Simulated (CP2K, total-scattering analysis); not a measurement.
# What would a diffractometer see in CaF2 at 1750 K?

The model: ab initio molecular dynamics with CP2K (PBE, Gaussian and plane waves, DZVP-MOLOPT-SR basis, GTH potentials, 400 Ry, CSVR thermostat, no spin, fixed volume). The average runs over 0.84 ps of 72 atoms, so shells between rare elements are rough. Mean temperature 1675 K, largest m.s.d. 2.23 Å², energy drift -3 meV an atom (last third less first, no steady trend); the first quarter of the run is discarded. Preparation: a classical melt of ZrO2 with the elements renamed and the cell rescaled, then 0.2 ps at 2010 K with a cheaper basis (mean temperature of the first stage 2024 K), too short to forget the start in full. So short a stretch relaxes bonds and nearest shells but still remembers its start. The density is set to 2.520 g/cm³. Composition: Ca 33.3, F 66.7 atom %. Production: 140 frames 0.006 ps apart at 1750 K, fixed volume.

S(Q) is the Faber–Ziman total, Σ ci cj fi fj (Sij − 1)/⟨f⟩² + 1. Below 4 Å⁻¹ the partials are summed on the cell's own reciprocal vectors (from 0.59 Å⁻¹) and folded with a Gaussian of σ = 0.13 Å⁻¹; above it they are transforms of g(r) out to 7.3 Å, tapered over the last 40 %. The fold lowers sharp peaks, and with so few vectors their positions are good to about 0.1 Å⁻¹. X-rays take neutral-atom form factors, neutrons coherent lengths (Ca 4.7, F 5.654 fm). G(r) = 4πrρ₀[g(r) − 1] carries the resolution of a Lorch-windowed transform up to 20 Å⁻¹. The patterns are simulated, not measured. The cell is small: beyond half the box only the part of each shell inside it is counted, and low-Q values rest on few vectors.

Q: What peaks of S(Q) and neighbour shells come out?

Density 2.520 g/cm³, ρ₀ = 0.0583 Å⁻³. Mean square displacements over the run: Ca 2.14, F 2.23 Å²; the sample is a liquid as far as so short a run tells.

Maxima of S(Q), Q in Å⁻¹ (height): X-ray: 1.85 (0.81), 3.46 (1.40), 5.82 (1.08); neutron: 3.01 (1.27), 6.00 (1.08).

```tsv
Q (Å⁻¹)	X-ray	neutron
0.60	-0.03	0.11
0.80	-0.02	0.11
1.00	0.06	0.16
1.20	0.13	0.19
1.40	0.22	0.22
1.60	0.52	0.30
1.80	0.79	0.37
2.00	0.69	0.46
2.20	0.57	0.67
2.40	0.72	1.07
2.60	0.91	1.20
2.80	1.08	1.26
3.00	1.19	1.27
3.20	1.31	1.25
3.40	1.39	1.20
3.60	1.35	1.13
3.80	1.19	1.02
4.00	1.01	0.95
4.20	0.85	0.90
4.40	0.76	0.88
4.60	0.75	0.88
4.80	0.80	0.90
5.00	0.88	0.92
5.20	0.97	0.95
5.40	1.04	0.99
5.60	1.07	1.04
5.80	1.08	1.07
6.00	1.08	1.08
6.20	1.07	1.07
6.40	1.06	1.05
6.60	1.04	1.03
6.80	1.02	1.01
7.00	0.99	0.99
7.20	0.97	0.98
7.40	0.96	0.97
7.60	0.94	0.96
7.80	0.94	0.96
8.00	0.95	0.96
8.20	0.98	0.98
8.40	1.01	1.00
8.60	1.03	1.02
8.80	1.04	1.03
9.00	1.04	1.03
9.20	1.03	1.03
9.40	1.02	1.02
9.60	1.01	1.01
9.80	1.00	1.00
10.00	1.00	0.99
10.20	0.99	0.99
10.40	0.99	0.98
10.60	0.98	0.98
10.80	0.98	0.98
11.00	0.98	0.99
11.20	0.99	1.00
11.40	1.00	1.00
11.60	1.01	1.01
11.80	1.01	1.01
12.00	1.01	1.01
12.20	1.01	1.01
12.40	1.00	1.01
12.60	1.00	1.00
12.80	1.00	1.00
13.00	1.00	1.00
13.20	1.00	1.00
13.40	1.00	1.00
13.60	0.99	0.99
13.80	0.99	0.99
14.00	0.99	0.99
```

Maxima of G(r), r in Å (Å⁻²): X-ray: 2.29 (1.42), 3.88 (0.61); neutron: 2.31 (1.02), 5.46 (0.19).

| pair | first peak (Å) | g there | first minimum (Å) | g there | neighbours | X-ray weight (f = Z) | neutron weight |
| --- | --- | --- | --- | --- | --- | --- | --- |
| Ca–F | 2.21 | 3.9 | 3.36 | 0.46 | 7.0 F per Ca, 3.5 Ca per F | 0.50 | 0.41 |
| F–F | 2.97 | 1.8 | 3.96 | 0.90 | 9.9 | 0.22 | 0.50 |
| Ca–Ca | 3.87 | 2.7 | 5.26 | 0.66 | 11.6 | 0.28 | 0.09 |

Bonded neighbours (only these pairs count: cutoffs Ca–F 3.36 Å): Ca: 5 1.4 %, 6 29 %, 7 43 %, 8 22 %, 9 4.2 %; F: 2 3.8 %, 3 49 %, 4 41 %, 5 5.7 %. For Ca–F g doesn't fall to zero at the cutoff, so those shares hang on where it is put. F–Ca–F peak at 70° and Ca–F–Ca peak at 98°. These counts come from 15 frames.

Unlike atoms are nearest: the pair functions peak at 2.21 Å (Ca–F) and 2.97 Å (F–F). The ratio of these peaks, 1.34 (±0.04), compares with 1.73 for a triangle, 1.63 for a tetrahedron and 1.41 for an octahedron, and Ca has 7.0 anions. The weights that differ most between the probes (X-ray, neutron): F–F 0.22 and 0.50, Ca–Ca 0.28 and 0.09 and Ca–F 0.50 and 0.41.

Wall times in the study that this comes from, which may hold more runs than are used here (CP2K, dynamics, PBE, CaF2, 72 atoms), all on 4 MPI ranks of Arm Neoverse V2, shared host:

| basis | wall time |
| --- | --- |
| SZV | 14 min |
| DZVP | 1.5 h |

[Logs are printed without paths, hosts, clocks, repeated set-up lines and the standing remarks that a program may print on its own settings, such as how far it seeks lower states.]
